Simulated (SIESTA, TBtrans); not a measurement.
# 5 atomic layers of ZnSe(001), Se-terminated, between Fe(100) leads (relaxed at zero bias, lead layers held): electron transport, part 3 of 4

A study of how the conductance of 5 atomic layers of ZnSe(001), Se-terminated, between Fe(100) leads (relaxed at zero bias, lead layers held) changes with the level of theory. The current runs along the third cell vector; the first and last atoms are layers of the leads.

SIESTA 5.4.2 and TBtrans 5.4.2; PBE, numerical atomic orbitals (DZP), PseudoDojo norm-conserving files converted to PSML; other levels are named step by step (the session's first sound run).

So far. Step 3 (Bulk run of the lead): SIESTA lists orbital radii in bohr. The longest on the lead's atoms, 6.58 bohr, is 3.48 Å, so two such orbitals overlap up to 6.96 Å; the nearest atoms of layers two apart are 10.11 Å apart. The projectors of the pseudopotentials let the Hamiltonian reach a little farther than the overlap. Step 4 (Self-consistent junction, 0 V, case PBE, DZP, periodic): This run is periodic; the leads' self-energies come in only at the next step.

## (5) T(E) at 0 V, case PBE, DZP, periodic

This step: PBE, numerical atomic orbitals (DZP), PseudoDojo norm-conserving files converted to PSML; Hamiltonian of the periodic cell between leads' self-energies (TBtrans 5.4.2).

T(E) comes from the Green function of the saved Hamiltonian with both leads attached, energy by energy.

File TBT.fdf:

```
TS.Voltage 0 eV
TBT.HS DEV.TSHS
%block TBT.k
  12 0 0 0.0
  0 12 0 0.0
  0 0 1 0.0
%endblock TBT.k
%block TBT.Contour.line
  from -1.02 eV to 1.02 eV
  delta 0.04 eV
  method mid-rule
%endblock TBT.Contour.line
TBT.T.Bulk true
TBT.DOS.Gf true
TBT.T.Eig 0
TBT.Elecs.Eta 0.0001 eV
%include DEV.fdf
```

On the command line:

```
$ OMP_NUM_THREADS=1 mpirun -n 4 tbtrans TBT.fdf > periodic.tbt0.out
```

The log of the run:

```text
[set-up: chosen lines alone; mixer, timer, moment and ruler lines and repeats of a warning are left out throughout]
                           *  WELCOME TO TBtrans  *
reinit: Reading from file TBT.fdf
reinit: System Label: DEV
tbt: Number of transport k-points = 74
tbt: Electronic temperature (reference)             =  300.0000 K
tbt: No applied bias
tbt:           >> Electrodes <<
tbt: >> Left
tbt:   Chemical shift                               =    0.000000 eV
tbt:   Electronic temperature                       =  300.000000 K
tbt:   Electrode self-energy imaginary Eta          =  0.1000E-03 eV
tbt: >> Right
tbt:   Chemical shift                               =    0.000000 eV
tbt:   Electronic temperature                       =  300.000000 K
tbt:   Electrode self-energy imaginary Eta          =  0.1000E-03 eV
ts:              >> TBtrans contour <<
 Left principal cell is perfect!
 Right principal cell is perfect!
Region (15): [A]-device
  [ 13 -- 27 ]
  [ 1 -- 12 ]
  [ 13 -- 18 ]
  [ 28 -- 39 ]
  [ 21 -- 27 ]
Region (3): [TRI] device region
tbt: [memory] sum of electrode and sparse: 19.015 MB
tbt: Estimated file size of DEV.TBT_UP.nc: 10.678 MB
[...]
Currents (ensure entire Fermi function window):
Left -> Right, V [V] / I [A]:  0.00000     V /  0.00000     A
Left -> Right, V [V] / P [W]:  0.00000     V /  0.00000     W
[...]
tbt: Estimated file size of DEV.TBT_DN.nc: 10.678 MB
[...]
Currents (ensure entire Fermi function window):
Left -> Right, V [V] / I [A]:  0.00000     V /  0.00000     A
Left -> Right, V [V] / P [W]:  0.00000     V /  0.00000     W
```

Elapsed: 37 min, on 4 MPI ranks of Arm Neoverse V1, shared host; peak memory 0.33 GiB.

Numbers from this step:

| Property | Result |
| --- | --- |
| transmission of spin up | 0.1096 |
| transmission of spin down | 0.008732 |
| open channels, spin up | 4.037 |
| open channels, spin down | 1.735 |
| conductance | 0.06617 G₀ |
| conductance per area | 3.20e13 S/m² |

Each spin. Table of transmission by energy, zero at the Fermi level:

| energy (eV) | up | down |
| --- | --- | --- |
| -1.000 | 0.380 | 0.0233 |
| -0.920 | 0.214 | 0.0335 |
| -0.880 | 0.228 | 0.0492 |
| -0.800 | 0.192 | 0.0768 |
| -0.720 | 0.190 | 0.109 |
| -0.600 | 0.190 | 0.104 |
| -0.520 | 0.177 | 0.0346 |
| -0.440 | 0.144 | 0.0309 |
| -0.320 | 0.128 | 0.0359 |
| -0.240 | 0.164 | 0.102 |
| -0.200 | 0.167 | 0.0533 |
| -0.160 | 0.126 | 0.0458 |
| -0.040 | 0.107 | 0.0117 |
| 0.000 | 0.110 | 0.00873 |
| 0.040 | 0.126 | 0.0223 |
| 0.160 | 0.120 | 0.0730 |
| 0.240 | 0.132 | 0.0273 |
| 0.320 | 0.120 | 0.0435 |
| 0.440 | 0.135 | 0.0771 |
| 0.520 | 0.148 | 0.0634 |
| 0.600 | 0.170 | 0.0166 |
| 0.720 | 0.181 | 0.00775 |
| 0.800 | 0.193 | 0.0243 |
| 0.920 | 0.215 | 0.0349 |
| 1.000 | 0.232 | 0.0567 |

At the mean Fermi level; k in fractions of b1, b2. Transmission by k, spin up, the first 40 of 74 rows:

| k1 | k2 | weight | t |
| --- | --- | --- | --- |
| -0.4167 | 0 | 0.01389 | 0.1612 |
| -0.3333 | 0 | 0.01389 | 0.1743 |
| -0.25 | 0 | 0.01389 | 0.2015 |
| -0.1667 | 0 | 0.01389 | 0.04686 |
| -0.08333 | 0 | 0.01389 | 0.7162 |
| 0 | 0 | 0.006944 | 0.8659 |
| 0.5 | 0 | 0.006944 | 0.1598 |
| -0.4167 | 0.08333 | 0.01389 | 0.1199 |
| -0.3333 | 0.08333 | 0.01389 | 0.1239 |
| -0.25 | 0.08333 | 0.01389 | 0.1689 |
| -0.1667 | 0.08333 | 0.01389 | 0.07664 |
| -0.08333 | 0.08333 | 0.01389 | 0.5665 |
| 0 | 0.08333 | 0.01389 | 0.7163 |
| 0.08333 | 0.08333 | 0.01389 | 0.5665 |
| 0.1667 | 0.08333 | 0.01389 | 0.07664 |
| 0.25 | 0.08333 | 0.01389 | 0.1689 |
| 0.3333 | 0.08333 | 0.01389 | 0.1239 |
| 0.4167 | 0.08333 | 0.01389 | 0.1199 |
| 0.5 | 0.08333 | 0.01389 | 0.1292 |
| -0.4167 | 0.1667 | 0.01389 | 0.04417 |
| -0.3333 | 0.1667 | 0.01389 | 0.04421 |
| -0.25 | 0.1667 | 0.01389 | 0.07701 |
| -0.1667 | 0.1667 | 0.01389 | 0.1777 |
| -0.08333 | 0.1667 | 0.01389 | 0.08162 |
| 0 | 0.1667 | 0.01389 | 0.04458 |
| 0.08333 | 0.1667 | 0.01389 | 0.08162 |
| 0.1667 | 0.1667 | 0.01389 | 0.1777 |
| 0.25 | 0.1667 | 0.01389 | 0.07701 |
| 0.3333 | 0.1667 | 0.01389 | 0.04421 |
| 0.4167 | 0.1667 | 0.01389 | 0.04417 |
| 0.5 | 0.1667 | 0.01389 | 0.0525 |
| -0.4167 | 0.25 | 0.01389 | 0.001718 |
| -0.3333 | 0.25 | 0.01389 | 0.001095 |
| -0.25 | 0.25 | 0.01389 | 5.98e-4 |
| -0.1667 | 0.25 | 0.01389 | 0.077 |
| -0.08333 | 0.25 | 0.01389 | 0.1682 |
| 0 | 0.25 | 0.01389 | 0.2022 |
| 0.08333 | 0.25 | 0.01389 | 0.1682 |
| 0.1667 | 0.25 | 0.01389 | 0.077 |
| 0.25 | 0.25 | 0.01389 | 5.98e-4 |

Mulliken DOS an atom, spin up over height of the atomic layer and energy from the Fermi level.

Values in states/eV, 22 rows by 10 columns, each cell a mean:
```
0.16 0.11 0.08 0.07 0.05 0.07 0.08 0.11 0.15 0.16
0.16 0.11 0.08 0.06 0.05 0.06 0.08 0.11 0.15 0.17
0.16 0.10 0.07 0.06 0.05 0.06 0.07 0.10 0.15 0.16
0.16 0.11 0.07 0.05 0.04 0.05 0.07 0.11 0.16 0.17
0.17 0.11 0.07 0.05 0.04 0.05 0.07 0.11 0.16 0.17
0.17 0.11 0.07 0.05 0.04 0.05 0.07 0.11 0.15 0.18
0.16 0.10 0.07 0.04 0.04 0.04 0.07 0.11 0.15 0.18
0.17 0.11 0.07 0.04 0.04 0.04 0.07 0.11 0.17 0.21
0.22 0.12 0.08 0.04 0.04 0.04 0.08 0.13 0.21 0.32
0.29 0.13 0.09 0.04 0.04 0.04 0.09 0.13 0.25 0.41
0.45 0.18 0.11 0.04 0.04 0.04 0.11 0.18 0.39 0.66
0.54 0.19 0.11 0.04 0.04 0.04 0.11 0.19 0.47 0.79
0.64 0.23 0.12 0.04 0.04 0.04 0.12 0.22 0.56 0.87
0.72 0.28 0.14 0.04 0.05 0.04 0.14 0.27 0.64 0.86
0.78 0.30 0.14 0.04 0.04 0.04 0.14 0.29 0.71 0.87
0.85 0.35 0.16 0.05 0.05 0.05 0.16 0.35 0.80 0.91
0.88 0.40 0.18 0.05 0.06 0.05 0.18 0.40 0.84 0.85
0.93 0.42 0.19 0.05 0.06 0.05 0.19 0.43 0.92 0.86
0.93 0.43 0.20 0.05 0.06 0.05 0.20 0.45 0.91 0.85
1.02 0.47 0.22 0.05 0.06 0.05 0.22 0.48 1.00 0.96
1.31 0.56 0.24 0.05 0.06 0.05 0.23 0.56 1.27 1.76
2.26 0.73 0.29 0.07 0.10 0.08 0.35 0.81 2.53 2.76
```
Columns: height of the atomic layer (Å) from 9.17 to 22.6 (not evenly spaced); rows upwards: energy from the Fermi level (eV) from -1 to 1.

At the mean Fermi level; k in fractions of b1, b2. Transmission by k, spin down, the first 40 of 74 rows:

| k1 | k2 | weight | t |
| --- | --- | --- | --- |
| -0.4167 | 0 | 0.01389 | 0.002676 |
| -0.3333 | 0 | 0.01389 | 0.002274 |
| -0.25 | 0 | 0.01389 | 8.19e-4 |
| -0.1667 | 0 | 0.01389 | 0.04505 |
| -0.08333 | 0 | 0.01389 | 0.01949 |
| 0 | 0 | 0.006944 | 0.003092 |
| 0.5 | 0 | 0.006944 | 0.007819 |
| -0.4167 | 0.08333 | 0.01389 | 0.007841 |
| -0.3333 | 0.08333 | 0.01389 | 0.01063 |
| -0.25 | 0.08333 | 0.01389 | 0.006319 |
| -0.1667 | 0.08333 | 0.01389 | 0.00522 |
| -0.08333 | 0.08333 | 0.01389 | 0.005047 |
| 0 | 0.08333 | 0.01389 | 0.01918 |
| 0.08333 | 0.08333 | 0.01389 | 0.005047 |
| 0.1667 | 0.08333 | 0.01389 | 0.00522 |
| 0.25 | 0.08333 | 0.01389 | 0.006319 |
| 0.3333 | 0.08333 | 0.01389 | 0.01063 |
| 0.4167 | 0.08333 | 0.01389 | 0.007841 |
| 0.5 | 0.08333 | 0.01389 | 0.002645 |
| -0.4167 | 0.1667 | 0.01389 | 1.98e-4 |
| -0.3333 | 0.1667 | 0.01389 | 0.006479 |
| -0.25 | 0.1667 | 0.01389 | 0.001669 |
| -0.1667 | 0.1667 | 0.01389 | 6.26e-4 |
| -0.08333 | 0.1667 | 0.01389 | 0.005296 |
| 0 | 0.1667 | 0.01389 | 0.04496 |
| 0.08333 | 0.1667 | 0.01389 | 0.005296 |
| 0.1667 | 0.1667 | 0.01389 | 6.26e-4 |
| 0.25 | 0.1667 | 0.01389 | 0.001669 |
| 0.3333 | 0.1667 | 0.01389 | 0.006479 |
| 0.4167 | 0.1667 | 0.01389 | 1.98e-4 |
| 0.5 | 0.1667 | 0.01389 | 0.001622 |
| -0.4167 | 0.25 | 0.01389 | 0.00361 |
| -0.3333 | 0.25 | 0.01389 | 5.01e-4 |
| -0.25 | 0.25 | 0.01389 | 9.99e-6 |
| -0.1667 | 0.25 | 0.01389 | 0.001752 |
| -0.08333 | 0.25 | 0.01389 | 0.006589 |
| 0 | 0.25 | 0.01389 | 6.76e-4 |
| 0.08333 | 0.25 | 0.01389 | 0.006589 |
| 0.1667 | 0.25 | 0.01389 | 0.001752 |
| 0.25 | 0.25 | 0.01389 | 9.99e-6 |

Mulliken DOS an atom, spin down over height of the atomic layer and energy from the Fermi level.

Ten even steps from '0' (0.0 states/eV) to '9' (6.2 states/eV), each cell a mean:
```
0100000100
0000000000
0000000000
0000000000
0100000000
0100000100
0100000100
0100000100
0200000100
1910000300
0200000200
0100000100
1100000100
0100000100
0000000011
0000000001
1100000111
1100000111
1100000111
1100000111
1100000111
1100000111
```
Columns: height of the atomic layer (Å) from 9.17 to 22.6 (not evenly spaced); rows upwards: energy from the Fermi level (eV) from -1 to 1.

Each spin. Open channels of the lead against energy, zero at the Fermi level:

```csv
energy (eV),up,down
-1.000,5.36,4.30
-0.920,5.60,5.11
-0.880,5.33,5.26
-0.800,5.14,5.37
-0.720,4.79,5.26
-0.640,4.62,4.96
-0.600,4.65,4.98
-0.520,4.62,4.15
-0.440,4.48,4.02
-0.360,4.62,3.49
-0.320,4.40,3.27
-0.240,4.23,2.40
-0.160,4.06,2.04
-0.120,4.20,1.93
-0.040,4.15,1.73
0.000,4.04,1.73
0.040,3.92,1.73
0.120,3.10,1.73
0.160,2.96,1.68
0.240,2.46,1.57
0.320,2.08,1.40
0.360,2.01,1.57
0.440,1.98,1.79
0.520,2.08,1.91
0.600,2.13,1.83
0.640,2.13,2.00
0.720,2.19,2.19
0.800,2.19,2.52
0.880,2.27,3.16
0.920,2.27,3.36
1.000,2.27,3.75
```

Each spin; device region. Density of states against energy, zero at the Fermi level; read off at these points; values in states/eV:

```csv
energy (eV),up,down
-1.000,21.9,9.50
-0.920,14.8,9.91
-0.800,8.43,10.8
-0.720,7.82,10.1
-0.600,7.72,8.63
-0.520,7.25,7.45
-0.440,7.10,6.32
-0.320,6.30,6.19
-0.240,5.97,6.62
-0.160,5.49,7.93
-0.040,4.60,4.71
0.000,4.38,5.11
0.040,4.34,8.94
0.160,2.47,7.37
0.240,2.45,4.36
0.320,1.75,4.31
0.440,1.66,3.20
0.520,1.72,3.77
0.600,1.70,5.03
0.720,1.66,3.20
0.800,1.64,4.43
0.920,1.70,5.48
1.000,1.69,6.29
```

The conductance is 0.0662 G0. That is a thermal mean; T at the Fermi level itself gives 0.0592 G0, and T(E) is not smooth near it. By hand: With G0 = 2e²/h = 77.48 µS, G = 0.0662 × 77.48 µS = 5.13 µS, a resistance of 195 kΩ a cell. Per area that is a resistance of 0.0312 Ω µm².

## (6) The junction at zero bias, case basis SZP

This step: PBE, numerical atomic orbitals (SZP), PseudoDojo norm-conserving files converted to PSML; periodic run of the junction (SIESTA 5.4.2).

Changed here: basis SZP. A smaller basis is cheaper as a rule and a larger one more complete; the conductance shows what that is worth. The electrode was run again at this level first.

File DEV.fdf:

```
SystemLabel DEV
NumberOfAtoms 39
NumberOfSpecies 3
%block ChemicalSpeciesLabel
  1 26 Fe
  2 34 Se
  3 30 Zn
%endblock ChemicalSpeciesLabel
LatticeConstant 1.0 Ang
%block LatticeVectors
  4.002224 0.000000 0.000000
  0.000000 4.002224 0.000000
  0.000000 0.000000 31.771970
%endblock LatticeVectors
AtomicCoordinatesFormat Ang
%block AtomicCoordinatesAndAtomicSpecies
  0.000000 0.000000 0.707500 1
  2.001112 2.001112 0.707500 1
  2.001112 0.000000 2.122500 1
  0.000000 2.001112 2.122500 1
  0.000000 0.000000 3.537500 1
  2.001112 2.001112 3.537500 1
  2.001112 0.000000 4.952500 1
  0.000000 2.001112 4.952500 1
  0.000000 0.000000 6.367500 1
  2.001112 2.001112 6.367500 1
  2.001112 0.000000 7.782500 1
  0.000000 2.001112 7.782500 1
  -0.000000 0.000000 9.162282 1
  2.001112 2.001112 9.175485 1
  2.001112 -0.000000 10.558495 1
  -0.000000 2.001112 10.628117 1
  0.000000 -0.000000 12.289697 2
  2.001112 0.000000 13.779723 3
  2.001112 2.001112 15.178267 2
  0.000000 2.001112 16.577210 3
  -0.000000 -0.000000 18.072088 2
  2.001112 -0.000000 19.732031 1
  0.000000 2.001112 19.801972 1
  -0.000000 -0.000000 21.202462 1
  2.001112 2.001112 21.189608 1
  2.001112 -0.000000 22.592892 1
  -0.000000 2.001112 22.592662 1
  0.000000 0.000000 23.989470 1
  2.001112 2.001112 23.989470 1
  2.001112 0.000000 25.404470 1
  0.000000 2.001112 25.404470 1
  0.000000 0.000000 26.819470 1
  2.001112 2.001112 26.819470 1
  2.001112 0.000000 28.234470 1
  0.000000 2.001112 28.234470 1
  0.000000 0.000000 29.649470 1
  2.001112 2.001112 29.649470 1
  2.001112 0.000000 31.064470 1
  0.000000 2.001112 31.064470 1
%endblock AtomicCoordinatesAndAtomicSpecies
%block DM.InitSpin
  1 2.50
  2 2.50
  3 2.50
  4 2.50
  5 2.50
  6 2.50
  7 2.50
  8 2.50
  9 2.50
  10 2.50
  11 2.50
  12 2.50
  13 2.50
  14 2.50
  15 2.50
  16 2.50
  22 2.50
  23 2.50
  24 2.50
  25 2.50
  26 2.50
  27 2.50
  28 2.50
  29 2.50
  30 2.50
  31 2.50
  32 2.50
  33 2.50
  34 2.50
  35 2.50
  36 2.50
  37 2.50
  38 2.50
  39 2.50
%endblock DM.InitSpin
XC.Functional GGA
XC.Authors PBE
PAO.BasisSize SZP
PAO.EnergyShift 0.01 Ry
PAO.SplitNorm 0.15
Mesh.Cutoff 300 Ry
ElectronicTemperature 300 K
Spin polarized
MaxSCFIterations 200
SCF.MustConverge true
SCF.DM.Tolerance 0.0001
SCF.H.Tolerance 0.001 eV
SCF.Mixer.Method Pulay
SCF.Mixer.Weight 0.05
SCF.Mixer.History 10
WriteMullikenPop 1
%block kgrid.MonkhorstPack
  6 0 0 0.0
  0 6 0 0.0
  0 0 2 0.0
%endblock kgrid.MonkhorstPack
%block TS.Elecs
  Left
  Right
%endblock TS.Elecs
%block TS.Elec.Left
  HS ELEC.TSHS
  DM-init bulk
  chemical-potential Left
  semi-inf-direction -A3
  electrode-position 1
  bulk true
  Eta 0.0001 eV
  Out-of-core true
  tbt.Out-of-core false
%endblock TS.Elec.Left
%block TS.Elec.Right
  HS ELEC.TSHS
  DM-init bulk
  chemical-potential Right
  semi-inf-direction +A3
  electrode-position end -1
  bulk true
  Eta 0.0001 eV
  Out-of-core true
  tbt.Out-of-core false
%endblock TS.Elec.Right
%block TS.ChemPots
  Left
  Right
%endblock TS.ChemPots
%block TS.ChemPot.Left
  mu V/2
  contour.eq
    begin
      C-Left
      T-Left
    end
%endblock TS.ChemPot.Left
%block TS.Contour.C-Left
  part circle
  from -150.0 eV + V/2 to -10 kT + V/2
  points 40
  method g-legendre
%endblock TS.Contour.C-Left
%block TS.Contour.T-Left
  part tail
  from prev to inf
  points 10
  method g-fermi
%endblock TS.Contour.T-Left
%block TS.ChemPot.Right
  mu -V/2
  contour.eq
    begin
      C-Right
      T-Right
    end
%endblock TS.ChemPot.Right
%block TS.Contour.C-Right
  part circle
  from -150.0 eV - V/2 to -10 kT - V/2
  points 40
  method g-legendre
%endblock TS.Contour.C-Right
%block TS.Contour.T-Right
  part tail
  from prev to inf
  points 10
  method g-fermi
%endblock TS.Contour.T-Right
TS.Elecs.Neglect.Principal true
TS.Contours.Eq.Pole 2.5 eV
%block TS.Contours.nEq
  neq
%endblock TS.Contours.nEq
%block TS.Contour.nEq.neq
  part line
  from -|V|/2 - 5 kT to |V|/2 + 5 kT
  delta 0.02 eV
  method mid-rule
%endblock TS.Contour.nEq.neq
Diag.ParallelOverK true
SaveElectrostaticPotential true
DM.UseSaveDM true
SolutionMethod diagon
TS.HS.Save true
```

On the command line:

```
$ OMP_NUM_THREADS=1 mpirun -n 4 siesta DEV.fdf > szp.scf0.out
```

The log of the run:

```text
[...]
initatomlists: Number of atoms, orbitals, and projectors:     39   510   702
siesta: k-grid: Number of k-points = 46
Attempting to read DM from file... Failed...
InitMesh: MESH = 48 x 48 x 360 = 829440
[...]
iscf     Eharris(eV)        E_KS(eV)     FreeEng(eV)     dDmax    Ef(eV) dHmax(eV)
[...]
scf:   49  -137173.225126  -137173.225125  -137173.310653  0.000029 -3.430664  0.001129
   scf:   50  -137173.225121  -137173.225123  -137173.310653  0.000018 -3.430681  0.001204
   scf:   51  -137173.225119  -137173.225121  -137173.310653  0.000028 -3.430721  0.001156
   scf:   52  -137173.225127  -137173.225124  -137173.310654  0.000036 -3.430741  0.000896
[...]
SCF Convergence by DM+H criterion
max |DM_out - DM_in|         :     0.0000360380
max |H_out - H_in|      (eV) :     0.0008955084
SCF cycle converged after 52 iterations
siesta:         Total = -137173.225124
siesta:         Fermi =      -3.430741
Job completed
```

Wall time 14 min (4 MPI ranks); peak memory 1.4 GiB.

Numbers from this step:

```yaml
free_energy: -137173.3107 eV
fermi_energy: -3.431 eV
orbitals: 510
```

Mulliken moment by element, in μB:

```
element  atoms  mean  spread (r.m.s.)  least  largest
     Fe     34  2.26             0.25   2.10     2.95
     Se      3  0.03             0.01   0.02     0.04
     Zn      2  0.03             0.00   0.03     0.03
```

The atoms farthest from the mean of their element:

```csv
atom,"x, y, z (Å)",Mulliken moment (μB)
Fe22,"2.00, 0.00, 19.73",2.95
Fe16,"0.00, 2.00, 10.63",2.95
Fe23,"0.00, 2.00, 19.80",2.90
Fe15,"2.00, 0.00, 10.56",2.90
Fe3,"2.00, 0.00, 2.12",2.10
Fe35,"0.00, 2.00, 28.23",2.11
Fe29,"2.00, 2.00, 23.99",2.11
Fe4,"0.00, 2.00, 2.12",2.12
```

The largest force on an atom between the electrode layers is 0.51 eV/Å.

[end of part 3 of 4]

[Logs are printed without paths, hosts, clocks, repeated set-up lines and the standing remarks that a program may print on its own settings, such as how far it seeks lower states.]

[Hosts, paths, dates, database ids (printed as entryN), source tags and the programs' standing remarks are cut or masked in the printed files.]

[The hand estimate by Mott's formula is printed only where it lies within 25 % of the full integral.]
